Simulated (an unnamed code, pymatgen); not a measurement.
# Indexing a powder pattern

The list is the powder pattern of one crystalline phase, taken with neutrons of λ = 2.41 Å. Its formula is Ti4Pt.

Calculated pattern (pymatgen): kinematic powder neutron diffraction, constant wavelength, bound coherent scattering lengths of natural elements, Lorentz factor 1/(sin² θ cos θ), nuclear scattering alone, isotropic B of 0.79 Å² (Pt) and 1.41 Å² (Ti). Listed are the 25 strongest lines between 0° and 120°.

```tsv
2θ (°)	I
16.642	100.0
33.648	27.5
45.725	61.9
51.462	12.3
52.096	55.1
63.462	2.8
65.332	0.7
65.358	0.7
67.946	14.6
67.972	14.6
70.741	9.9
75.533	13.5
75.558	13.5
78.727	19.1
87.685	11.0
87.709	11.0
92.701	0.3
98.024	19.9
99.538	0.7
101.981	18.1
104.643	12.8
104.667	12.8
109.465	19.0
117.851	18.8
117.905	18.8
```

Q: What are the crystal system, the lattice parameters and the possible space groups?

The lines index on orthorhombic axes, where 1/d² = h²/a² + k²/b² + l²/c². Least squares over the listed lines gives 1/a² = 0.050193, 1/b² = 0.050158 and 1/c² = 0.003606 Å⁻².

| 2θ (°) | 1/d² obs | hkl | 1/d² calc |
| --- | --- | --- | --- |
| 16.642 | 0.01442 | 002 | 0.01442 |
| 33.648 | 0.05769 | 004 | 0.05769 |
| 45.725 | 0.10396 | 111 | 0.10396 |
| 51.462 | 0.12981 | 006 | 0.12981 |
| 52.096 | 0.13280 | 113 | 0.13280 |
| 63.462 | 0.19050 | 115 | 0.19049 |
| 65.332 | 0.20063 | 020 | 0.20063 |
| 65.358 | 0.20077 | 200 | 0.20077 |
| 67.946 | 0.21505 | 022 | 0.21505 |
| 67.972 | 0.21520 | 202 | 0.21520 |
| 70.741 | 0.23077 | 008 | 0.23077 |
| 75.533 | 0.25832 | 024 | 0.25832 |
| 75.558 | 0.25847 | 204 | 0.25847 |
| 78.727 | 0.27703 | 117 | 0.27703 |
| 87.685 | 0.33044 | 026 | 0.33044 |
| 87.709 | 0.33058 | 206 | 0.33058 |
| 92.701 | 0.36057 | 0 0 10 | 0.36057 |
| 98.024 | 0.39241 | 119 | 0.39241 |
| 99.538 | 0.40141 | 220 | 0.40140 |
| 101.981 | 0.41583 | 222 | 0.41583 |
| 104.643 | 0.43140 | 028 | 0.43140 |
| 104.667 | 0.43154 | 208 | 0.43154 |
| 109.465 | 0.45909 | 224 | 0.45910 |
| 117.851 | 0.50522 | 131 | 0.50522 |
| 117.905 | 0.50550 | 311 | 0.50550 |

Cell: a = 4.4635 Å, b = 4.4651 Å, c = 16.6534 Å; volume 331.9 Å³. The axes may be named in another order, which changes the symbols below.

All indices obey h, k, l all odd or all even, so the lattice is face-centred (F). The space group sets no further condition on zones or rows. Absences alone leave F222, F2mm, Fm2m, Fmm2 and Fmmm; intensities must choose among them.

In the model, 4 formula units of Ti4Pt fill the cell, 16.6 Å³ a site, density 7.74 g/cm³.

Structure used (Ti₄Pt, Fmmm (no. 69)):

```csv
site,atom,x,y,z
4a,Pt,0,0,0
8i,Ti,1/2,0,0.0955
8i,Ti,0,0,0.1970
```

A made-up structure: cell and coordinates come from a PBE relaxation of a made-up starting structure.

Measured cost of the runs behind these results (Ti4Pt), all on 4 threads of Arm Neoverse V2, shared host:

| program | run | level | atoms | k-mesh | cutoff | wall time |
| --- | --- | --- | --- | --- | --- | --- |
| pymatgen | neutron powder pattern | – | – | – | – | 1 s |
| unnamed code | cell relaxation | PBE | 5 | 10×10×10 | 420 eV | 2.5 min |

[Logs are printed without paths, hosts, clocks, repeated set-up lines and the standing remarks that a program may print on its own settings, such as how far it seeks lower states.]

[A formula made up here can match a known compound.]
